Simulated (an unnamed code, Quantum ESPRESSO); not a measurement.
## Mode couplings of AlAu in the L11 ordering in a second program

Wanted: phonons, linewidths and couplings of AlAu in the L11 ordering from a second program. The first relaxation steps of the session are not shown, so no cell shown is the starting entry, unless a step says so.

Program: the unnamed code and Quantum ESPRESSO 7.5. Level of theory: DFT PBE, scalar-relativistic, plane waves, PAW, in the first sound run; inputs show where later runs differ. Results are calculated unless marked as measured.

This is a report of a sequence of runs, with most program output left out.

The structure was built from a prototype and need not be the compound's stable phase.

**1. The cell after earlier relaxation steps**

The structure is trigonal, space group R-3m (No. 166). The conventional cell has a = 3.162 Å, b = 3.162 Å, c = 12.044 Å, α = 90.00°, β = 90.00°, γ = 120.00°. Nearest to Al lie 6 Au at 2.71 Å. Nearest to Au lie 6 Al at 2.71 Å. Farther neighbours are not listed.

**2. Relaxing tightly for phonons**

Phonons are second derivatives about the minimum, so the remaining forces must be small: the thresholds are tightened. Earlier relaxation steps are not shown.

input.yaml reads:

```yaml
crystal:
  lattice:
    - [3.8085384498, 1.5726681666, 1.5726681666]
    - [1.5726681666, 3.8085384498, 1.5726681666]
    - [1.5726681666, 1.5726681666, 3.8085384498]
  atoms:
    - { symbol: Al, position: [0.0, 0.0, 0.0] }
    - { symbol: Au, position: [0.5, 0.5, 0.5] }
kpoints:
  mp_grid: { grid: [12, 12, 12] }
hamiltonian:
  xc: pbe
scf:
  occupations: { method: methfessel_paxton, width: 0.2 }
output:
  forces: true
  stress: true
  eigenvalues: true
relax:
  adjacent_minimum: "off"
  f_tol: 0.001
  max_steps: 60
  cell: { stress_tol: 0.01 }
```

Command:

```bash
> dft run input.yaml --threads 4 --pin off --max-ram 8192MiB --backend cpu --events-out ev --progress --plain --runs-dir out
```

It took 4.5 s on 4 threads of Arm Neoverse V2, shared host; peak memory 0.41 GiB.

Little changed from the start: no atom moved by 0.005 Å and no cell edge by 0.1 %.

Numbers from this step:

```
pressure          : -1.07e-4 GPa
volume per atom   : 17.39 Å³
metallic on mesh  : yes
gap on the k-mesh : 0 eV
```

The largest force is now zero by symmetry and the largest stress component 1.1e-4 GPa.

**3. Second program, ground state**

ph.x needs a tightly converged ground state on the same k mesh; the cell is that of the step before.

This step: DFT PBE, scalar-relativistic, plane waves, GBRV ultrasoft pseudopotentials (Quantum ESPRESSO 7.5).

pw.in reads:

```
&control
   calculation = 'scf'
   prefix = 'x'
   outdir = './tmp'
   pseudo_dir = './pseudo'
   tprnfor = .true.
   tstress = .true.
/
&system
   ibrav = 0
   nat = 2
   ntyp = 2
   ecutwfc = 45.0
   ecutrho = 360.0
   occupations = 'smearing'
   smearing = 'mp'
   degauss = 0.01469973
   nbnd = 16
/
&electrons
   conv_thr = 1.0d-11
   mixing_beta = 0.5
/
ATOMIC_SPECIES
 Al     26.9815  Al.upf
 Au    196.9666  Au.upf
CELL_PARAMETERS angstrom
     3.808846962    1.572705407    1.572705407
     1.572705407    3.808846962    1.572705407
     1.572705407    1.572705407    3.808846962
ATOMIC_POSITIONS crystal
 Al     0.000000000   0.000000000   0.000000000
 Au     0.500000000   0.500000000   0.500000000
K_POINTS automatic
 8 8 8 0 0 0
```

Command:

```bash
> OMP_NUM_THREADS=1 mpirun -n 4 pw.x -nk 4 -in pw.in > pw.x.log
```

This step gave:

| Quantity | Value |
| --- | --- |
| pressure | -0.3450 GPa |

With these potentials, mesh and smearing the cell is at -0.35 GPa.

**4. Second program, linear response: Methfessel–Paxton smearing of 0.2 eV**

ph.x gives each mode's frequency and linewidth; λ of a mode follows from Gaussian double-delta sums over the k mesh, here at four widths.

ph.in reads:

```
phonons and couplings
&inputph
   prefix = 'x'
   outdir = './tmp'
   tr2_ph = 1.0d-15
   fildyn = 'x.dyn'
   fildvscf = 'dvscf'
   ldisp = .true.
   nq1 = 2
   nq2 = 2
   nq3 = 2
   electron_phonon = 'simple'
   el_ph_ngauss = 0
   el_ph_sigma = 0.00734986
   el_ph_nsigma = 4
   alpha_mix(1) = 0.5
   amass(1) = 26.9815
   amass(2) = 196.9666
/
```

Command:

```bash
> OMP_NUM_THREADS=1 mpirun -n 4 ph.x -nk 4 -in ph.in > ph.x.log
```

Numbers from this step:

```
highest frequency, solved or plainly interpolated : 304.4 cm⁻¹
omega log against width                           : 10.3, 11.1, 11.56, 12.23 meV, at widths 0.1 to 0.4 eV
```

As ph.x prints them, no sum rule imposed; at the zone centre the sum is no linewidth. Double-delta sums:

```csv
q1,q2,q3,star,mode,omega (meV),"lambda_q, sigma 0.1 eV","lambda_q, sigma 0.2 eV","lambda_q, sigma 0.3 eV","lambda_q, sigma 0.4 eV",half width at sigma 0.2 (meV)
0,0,0,1,1,-0.8266,0,0,0,0,0
0,0,0,1,2,-0.8266,0,0,0,0,0
0,0,0,1,3,-0.2747,0,0,0,0,0
0,0,0,1,4,17.24,0,0,1.00e-4,0.0011,0
0,0,0,1,5,17.24,0,0,1.00e-4,0.0011,0
0,0,0,1,6,28.83,0,0,3.00e-4,0.0041,0
0,0,-0.5,3,1,6.812,0.1439,0.3055,0.2482,0.1974,0.01596
0,0,-0.5,3,2,8.854,0.4991,0.1811,0.1164,0.0961,0.01596
0,0,-0.5,3,3,12.2,0.1793,0.0762,0.0701,0.0604,0.01278
0,0,-0.5,3,4,19.14,0.0566,0.1591,0.1429,0.1185,0.06559
0,0,-0.5,3,5,27.92,0.0216,0.052,0.0799,0.1282,0.04566
0,0,-0.5,3,6,32.89,0.0105,0.0162,0.0209,0.0291,0.01973
0,-0.5,-0.5,3,1,6.148,0.5302,0.2036,0.1701,0.1485,0.008644
0,-0.5,-0.5,3,2,6.736,0.0532,0.0588,0.0415,0.0376,0.003019
0,-0.5,-0.5,3,3,7.716,0.0166,0.0254,0.0258,0.0295,0.001696
0,-0.5,-0.5,3,4,18.82,0.3974,0.1478,0.1102,0.0875,0.05893
0,-0.5,-0.5,3,5,27.2,0.0943,0.1073,0.0867,0.0835,0.08933
0,-0.5,-0.5,3,6,30.74,0.0089,0.0109,0.0083,0.0078,0.01154
-0.5,-0.5,-0.5,1,1,7.367,1.013,0.3161,0.1971,0.1644,0.01931
-0.5,-0.5,-0.5,1,2,7.367,1.013,0.3161,0.1971,0.1644,0.01931
-0.5,-0.5,-0.5,1,3,11.45,0.0662,0.0251,0.0239,0.0244,0.003722
-0.5,-0.5,-0.5,1,4,18.65,0.0503,0.0198,0.0167,0.0143,0.007775
-0.5,-0.5,-0.5,1,5,18.65,0.0503,0.0198,0.0167,0.0143,0.007775
-0.5,-0.5,-0.5,1,6,37.74,0.4606,0.2064,0.1334,0.0995,0.331
```

Mean over the q mesh without its centre; few wavevectors enter, so none of the widths can be taken as converged. Table of coupling constant λ, lambda by Gaussian width:

```csv
Gaussian width (eV),"coupling constant λ, lambda"
0.100,1.24
0.200,0.705
0.300,0.564
0.400,0.508
```

λ runs from 1.24 at 0.1 eV to 0.508 at 0.4 eV.

**5. Second program, ground state**

pw.in, as its differences from that of step 3:

```diff
@@ -12,4 +12,4 @@
    ntyp = 2
-   ecutwfc = 45.0
-   ecutrho = 360.0
+   ecutwfc = 30.0
+   ecutrho = 240.0
    occupations = 'smearing'
```

Command:

```bash
> OMP_NUM_THREADS=1 mpirun -n 4 pw.x -nk 4 -in pw.in > pw.x.log
```

Numbers from this step:

```yaml
pressure: -0.3280 GPa
```

With these potentials, mesh and smearing the cell is at -0.33 GPa.

**6. Second program, linear response: Methfessel–Paxton smearing of 0.2 eV (run 2)**

ph.in is that of step 4.

Command:

```bash
> OMP_NUM_THREADS=1 mpirun -n 4 ph.x -nk 4 -in ph.in > ph.x.log
```

Numbers from this step:

| Property | Result |
| --- | --- |
| highest frequency, solved or plainly interpolated | 304.3 cm⁻¹ |
| omega log against width | 10.3, 11.11, 11.57, 12.23 meV, at widths 0.1 to 0.4 eV |

As ph.x prints them, no sum rule imposed; at the zone centre the sum is no linewidth. Double-delta sums:

```csv
q1,q2,q3,star,mode,omega (meV),"lambda_q, sigma 0.1 eV","lambda_q, sigma 0.2 eV","lambda_q, sigma 0.3 eV","lambda_q, sigma 0.4 eV",half width at sigma 0.2 (meV)
0,0,0,1,1,-0.2014,0,0,0,0,0
0,0,0,1,2,-0.1794,0,0,0,0,0
0,0,0,1,3,-0.1794,0,0,0,0,0
0,0,0,1,4,17.21,0,0,1.00e-4,0.0011,0
0,0,0,1,5,17.21,0,0,1.00e-4,0.0011,0
0,0,0,1,6,28.82,0,0,3.00e-4,0.0041,0
0,0,-0.5,3,1,6.816,0.1438,0.3053,0.248,0.1971,0.01596
0,0,-0.5,3,2,8.842,0.5016,0.1819,0.1168,0.0965,0.01601
0,0,-0.5,3,3,12.22,0.1782,0.0758,0.0698,0.0602,0.01274
0,0,-0.5,3,4,19.14,0.0566,0.1591,0.143,0.1185,0.06555
0,0,-0.5,3,5,27.91,0.0216,0.052,0.08,0.1283,0.04562
0,0,-0.5,3,6,32.88,0.0105,0.0162,0.0209,0.0291,0.01969
0,-0.5,-0.5,3,1,6.156,0.5292,0.2032,0.1698,0.1482,0.008644
0,-0.5,-0.5,3,2,6.746,0.0532,0.0584,0.0412,0.0377,0.002978
0,-0.5,-0.5,3,3,7.717,0.0165,0.0256,0.0259,0.0294,0.001737
0,-0.5,-0.5,3,4,18.81,0.3978,0.148,0.1103,0.0876,0.05893
0,-0.5,-0.5,3,5,27.2,0.0944,0.1072,0.0866,0.0835,0.08925
0,-0.5,-0.5,3,6,30.72,0.009,0.0109,0.0083,0.0079,0.01158
-0.5,-0.5,-0.5,1,1,7.363,1.014,0.3164,0.1974,0.1646,0.01931
-0.5,-0.5,-0.5,1,2,7.363,1.014,0.3164,0.1974,0.1646,0.01931
-0.5,-0.5,-0.5,1,3,11.44,0.0663,0.0252,0.0239,0.0244,0.003722
-0.5,-0.5,-0.5,1,4,18.64,0.0502,0.0198,0.0167,0.0143,0.007734
-0.5,-0.5,-0.5,1,5,18.64,0.0502,0.0198,0.0167,0.0143,0.007734
-0.5,-0.5,-0.5,1,6,37.73,0.46,0.2065,0.1334,0.0996,0.3308
```

Mean over the q mesh without its centre; few wavevectors enter, so none of the widths can be taken as converged. Coupling constant λ, lambda against Gaussian width:

```csv
Gaussian width (eV),"coupling constant λ, lambda"
0.100,1.24
0.200,0.705
0.300,0.564
0.400,0.508
```

λ runs from 1.24 at 0.1 eV to 0.508 at 0.4 eV.

**7. Resistivity: Methfessel–Paxton smearing of 0.2 eV**

A first run on coarse meshes.

This step: DFT PBE, scalar-relativistic, plane waves, PAW (unnamed code).

input.yaml reads:

```yaml
crystal:
  lattice:
    - [3.8088469619, 1.5727054072, 1.5727054072]
    - [1.5727054072, 3.8088469619, 1.5727054072]
    - [1.5727054072, 1.5727054072, 3.8088469619]
  atoms:
    - { symbol: Al, position: [0.0, 0.0, 0.0] }
    - { symbol: Au, position: [0.5, 0.5, 0.5] }
kpoints:
  mp_grid: { grid: [6, 6, 6] }
hamiltonian:
  xc: pbe
scf:
  occupations: { method: methfessel_paxton, width: 0.2 }
output:
  eigenvalues: true
phonons:
  method: dfpt
  qmesh: [2, 2, 2]
  temperatures: { t_max: 1000, t_step: 50 }
  qpath:
    path:
      - [[0.0, 0.0, 0.0], [0.5, 0.5, 0.5], [0.79886853, 0.20113147, 0.5]]
      - [[0.5, -0.20113147, 0.20113147], [0.5, 0.0, 0.0], [0.0, 0.0, 0.0], [0.35056573, -0.35056573, 0.0]]
      - [[0.64943427, 0.0, 0.35056573], [0.5, 0.0, 0.5], [0.0, 0.0, 0.0]]
    npoints: 10
  electrical_resistivity:
    mesh: [12, 12, 12]
    temperatures: [20.0, 50.0, 77.0, 100.0, 150.0, 200.0, 300.0, 400.0, 600.0, 800.0]
  electron_occupations: "off"
```

Command:

```bash
> dft run input.yaml --threads 4 --pin off --max-ram 8192MiB --backend cpu --events-out ev --progress --plain --runs-dir out
```

Run time: 44 s. Hardware: 4 threads; peak memory 0.65 GiB; 2.7 min of CPU time.

This step gave:

| Property | Result |
| --- | --- |
| zero point energy | 0.04901 eV/cell |
| share of imaginary modes in the plain interpolation between solved wavevectors | 0 |
| highest frequency, solved or plainly interpolated | 274.8 cm⁻¹ |
| Debye temperature (second moment) | 284 K |
| resistivity at 300 K | 8.91 μΩ cm, mean of the axes |
| coupling constant λ | 0.5668 |
| density of states at the Fermi level | 0.3578 states/eV a spin and cell |
| log mean phonon energy ħω_log | 10.86 meV |
| transport coupling constant λ_tr | 0.5704, 0.5704, 0.5704 (xx, yy, zz) |
| Drude plasma energy | 8.624, 8.624, 8.624 eV (xx, yy, zz) |
| resistivity times mean free path | 7.955, 7.955, 7.955 × 10⁻¹⁶ Ω m² (xx, yy, zz) |
| second-moment phonon energy ħω₂ | 16.68 meV, from the broadened α²F curve |
| coupling λ by branch | 0.148, 0.128, 0.0647, 0.0497, 0.141, 0.0356 (branches by rank of frequency) |

Solved on the 2×2×2 mesh alone; all other wavevectors are interpolated. Phonon branches along the path, in cm⁻¹:

```csv
point,branch 1,branch 2,branch 3,branch 4,branch 5,branch 6
Γ,0,0,0,141,141,233
halfway,37,37,67,146,146,254
T,50,50,89,152,152,275
halfway,53,54,74,158,192,260
H2,55,58,79,184,206,250
jump to H0,55,58,79,184,206,250
halfway,60,61,91,180,206,256
L,59,68,98,160,215,261
halfway,46,55,73,149,180,246
Γ,0,0,0,141,141,233
halfway,34,63,82,158,187,246
S0,53,63,78,188,203,250
jump to S2,53,63,78,188,203,250
halfway,54,57,58,167,216,246
F,44,50,58,156,220,244
halfway,31,42,76,151,184,245
Γ,0,0,0,141,141,233
```

The Eliashberg function α²F has structure finer than the step of the table below, so its rows give means over 1 meV, whole bins alone (the curve runs from 0.133 to 33.9 meV). Peaks (meV: height): α²F 7.1: 0.403, 25.7: 0.577, 31.3: 0.293; α²F tr 7.1: 0.469, 19.6: 0.241, 25.7: 0.476, 31.3: 0.255.

The Eliashberg function α²F by phonon energy; means over each step:

```csv
phonon energy (meV),α²F,α²F tr
1,4.3e-4,1.9e-4
2,0.00661,0.00378
3,0.0197,0.0155
4,0.0415,0.0402
5,0.0865,0.0979
6,0.214,0.254
7,0.342,0.391
8,0.196,0.208
9,0.103,0.127
10,0.0811,0.0962
11,0.0427,0.0483
12,0.00592,0.00683
13,0,0
14,0,0
15,0,0
16,0,0
17,2.7e-4,2.2e-4
18,0.0263,0.0230
19,0.123,0.125
20,0.201,0.194
21,0.167,0.143
22,0.171,0.143
23,0.185,0.155
24,0.197,0.163
25,0.446,0.363
26,0.533,0.434
27,0.184,0.144
28,4.7e-4,3.8e-4
29,0.00844,0.00708
30,0.0613,0.0576
31,0.242,0.221
32,0.185,0.141
33,0.0536,0.0370
```

The crystal's axes do not lie along x, y and z, so these columns mix them; the principal values at 300 K are 7.38, 9.68 and 9.68 μΩ cm. Resistivity, by row:

```csv
T (K),ρ_xx (μΩ cm),ρ_yy,ρ_zz,"ρ by Ziman's lowest order, mean","ρ by relaxation times, mean",within 2 % of the coarser mesh
20,0.09972,0.09972,0.09972,0.1412,0.1009,no
50,0.8304,0.8304,0.8304,0.9037,0.7736,no
77,1.656,1.656,1.656,1.747,1.567,no
100,2.417,2.417,2.417,2.514,2.319,no
150,4.089,4.089,4.089,4.193,3.99,no
200,5.724,5.724,5.724,5.843,5.625,no
300,8.91,8.91,8.91,9.072,8.802,no
400,12.05,12.05,12.05,12.26,11.92,no
600,18.29,18.29,18.29,18.61,18.12,no
800,24.56,24.56,24.56,24.99,24.34,no
```

Some points of the scattering mesh along the symmetry lines, up to three branches each (those of largest λ), at most 39 rows; the frequencies are those of the scattering step, which can differ from the solved and plainly interpolated ones; single rows converge slowly. Mode couplings:

```csv
q1,q2,q3,branch,ħω (meV),λ_q,half width (meV)
0.1667,0.1667,0.1667,1,3.26,0.215,0.00257
0.1667,0.1667,0.1667,2,3.26,0.215,0.00257
0.1667,0.1667,0.1667,3,6.07,0.0666,0.00276
0.3333,0.3333,0.3333,1,5.46,0.208,0.00697
0.3333,0.3333,0.3333,2,5.46,0.208,0.00697
0.3333,0.3333,0.3333,6,32.76,0.0495,0.0597
0.5,0,0,1,7.34,0.102,0.00619
0.5,0,0,2,8.4,0.0712,0.00565
0.5,0,0,5,26.64,0.212,0.169
0.3333,0,0,1,6.65,0.122,0.00606
0.3333,0,0,2,7.81,0.0858,0.00588
0.3333,0,0,5,24.56,0.237,0.161
0.1667,0,0,1,4.21,0.282,0.00562
0.1667,0,0,3,6.67,0.149,0.00743
0.1667,0,0,5,19.98,0.215,0.0964
0.3333,0,0.3333,1,4.7,0.185,0.00459
0.3333,0,0.3333,2,5.9,0.141,0.0055
0.3333,0,0.3333,5,25.29,0.117,0.084
0.1667,0,0.1667,1,2.65,0.418,0.00331
0.1667,0,0.1667,2,4.02,0.188,0.00341
0.1667,0,0.1667,5,20.07,0.129,0.0583
```

Largest shares of lambda; single rows converge slowly. Strongest modes:

```csv
q1,q2,q3,star,branch,ħω (meV),λ_q,half width (meV)
0,0.08333,0.08333,6,1,1.368,0.7879,0.001658
0.08333,0.1667,0.25,12,1,3.754,0.3359,0.005322
0,0.08333,0.1667,12,1,2.996,0.3305,0.003334
0,0.1667,-0.25,12,5,24.41,0.279,0.1869
0.08333,0.25,-0.08333,12,5,23.01,0.2603,0.1549
0.08333,0.1667,-0.25,12,5,25.37,0.2556,0.1848
0.08333,0.1667,0.1667,6,1,2.088,0.5109,0.002505
0.08333,0.1667,-0.1667,12,5,23.53,0.2548,0.1586
```

300 K. Table of cumulative share of the conductivity, along x by mean free path:

```csv
mean free path (nm),"cumulative share of the conductivity, along x"
3.98,0.00331
4.47,0.00393
5.01,0.00559
5.62,0.0184
6.31,0.0468
7.08,0.0985
7.94,0.234
8.91,0.432
10,0.609
11.2,0.806
12.6,0.883
14.1,0.961
15.8,0.999
```

Resistivity by mesh:

```csv
mesh,T (K),mean rho (μΩ cm)
12x12x12,20,0.09972
12x12x12,300,8.91
12x12x12,800,24.56
6x6x6,20,0.1084
6x6x6,300,9.82
6x6x6,800,27.15
3x3x3,20,0.4973
3x3x3,300,28.69
3x3x3,800,56.3
```

Harmonic mean-square displacement, third of the trace. U eq, by row:

```csv
T (K),Al1 U_eq (Å²),Au2 U_eq (Å²)
0,0.00362,0.00148
100,0.00556,0.00437
300,0.01318,0.01258
600,0.02563,0.02506
```

Phonopy on the run's constants, 21x21x21 mesh, Gaussian sigma 2.2 cm⁻¹. Modes against wavenumber; read off at these points; values in 1/cm⁻¹/cell:

```csv
wavenumber (cm⁻¹),Al,Au
-10.0,0,0
0.0,1.0e-5,5.0e-5
10.0,8.6e-5,6.7e-4
20.0,3.4e-4,0.00293
30.0,8.5e-4,0.00852
40.0,0.00183,0.0226
50.0,0.00419,0.0707
56.6,0.00495,0.100
60.0,0.00356,0.0792
70.0,0.0011,0.0351
80.0,8.9e-4,0.0358
90.0,2.8e-4,0.0196
100.0,2.1e-6,5.9e-4
110.0,0,0
120.0,0,0
130.0,0,0
140.0,0.00193,2.1e-4
150.0,0.0257,0.00147
157.6,0.0528,0.00284
160.0,0.0457,0.00228
170.0,0.0223,9.5e-4
180.0,0.0166,6.0e-4
190.0,0.0134,4.1e-4
200.0,0.0229,5.8e-4
207.1,0.035,0.00108
210.0,0.0336,0.00105
220.0,0.00752,2.8e-4
230.0,1.3e-4,1.3e-5
240.0,0.00826,6.8e-4
250.0,0.0618,0.00382
260.0,0.0223,6.3e-4
270.0,0.00322,3.9e-5
280.0,1.4e-5,0
290.0,0,0
```

The crystal's axes are tilted against x, y and z, so components by x, y and z mix them. Some states were left unconverged by the eigensolver. By its own test the run is not converged in the mesh. λ = 0.567 and 8.91 μΩ cm at 300 K. The run's own test puts 25 % between its two finest meshes on the component of the resistivity at 300 K that moves most, so it is not converged.

**8. Summary of results**

```
run                                                                                            : PBE, q 2×2×2, k 6×6×6, scattering 12×12×12 (Methfessel–Paxton smearing of 0.2 eV)
coupling constant λ                                                                            : 0.567
log mean phonon energy ħω_log                                                                  : 10.9 meV
states at the Fermi level                                                                      : 0.358 states/eV/spin/cell
resistivity at 300 K, principal values                                                         : 7.38, 9.68, 9.68 μΩ cm
Drude plasma energy                                                                            : 8.62 eV
resistivity times mean free path                                                               : 7.96 × 10⁻¹⁶ Ω m²
change between its two finest scattering meshes                                                : λ 6 %, resistivity at 300 K 25 %
time of that run                                                                               : 44 s
coupling λ by Gaussian sums at 0.2 eV, Quantum ESPRESSO, GBRV, cutoff 612 eV, q 2×2×2, k 8×8×8 : 0.705
coupling λ by Gaussian sums at 0.2 eV, Quantum ESPRESSO, GBRV, cutoff 408 eV, q 2×2×2, k 8×8×8 : 0.705
```

What this shows: On the last rung that gave a resistivity at the base settings (q 2×2×2, k 6×6×6, scattering 12×12×12), AlAu in the L11 ordering has λ = 0.57 and a phonon-limited resistivity of 8.91 μΩ cm at 300 K. Under gradient-corrected functionals ph.x can misplace modes where the density is low; no frozen-phonon run checks these frequencies. In the last run that gave them, λ from the Gaussian sums still varies by a factor of 2.4 between widths of 0.1 and 0.4 eV; these sums hold few wavevectors and leave out the zone centre. The coupling is moderate (λ = 0.57 in the run with Methfessel–Paxton smearing of 0.2 eV), so phonons raise the electrons' mass at the Fermi surface by about 57 %. Values of ρ(T) under 50 K rest on the softest modes, mostly interpolated ones, and are the least sure of the table. The high-temperature form ρ = 2π k_B T λ_tr/(ħ ε₀ ω_p²) gives 9.26 μΩ cm along x at 300 K, against 8.91 from the Boltzmann equation. The three lowest branches give 60 % of λ. By the run's own test, which takes the component that moves most, the resistivity at 300 K moves by 25 % between its two finest scattering meshes, so it is not converged. In the run quoted no mode is imaginary at the wavevectors of the 2×2×2 mesh; wavevectors off that mesh are interpolated. Only scattering by harmonic phonons counts; impurities, grain boundaries and thermal expansion are left out. Spin–orbit coupling, left out here, matters for Au. The crystal's axes are tilted against x, y and z, so components by x, y and z (plasma energy, λ_tr, Hall coefficient) mix them and can look isotropic. The structure was built by hand as an ordered model, and its stability against other phases was not tested.

[Logs are printed without paths, hosts, clocks, repeated set-up lines and the standing remarks that a program may print on its own settings, such as how far it seeks lower states.]

[Hosts, paths, dates, database ids (printed as entryN), source tags and the programs' standing remarks are cut or masked in the printed files.]
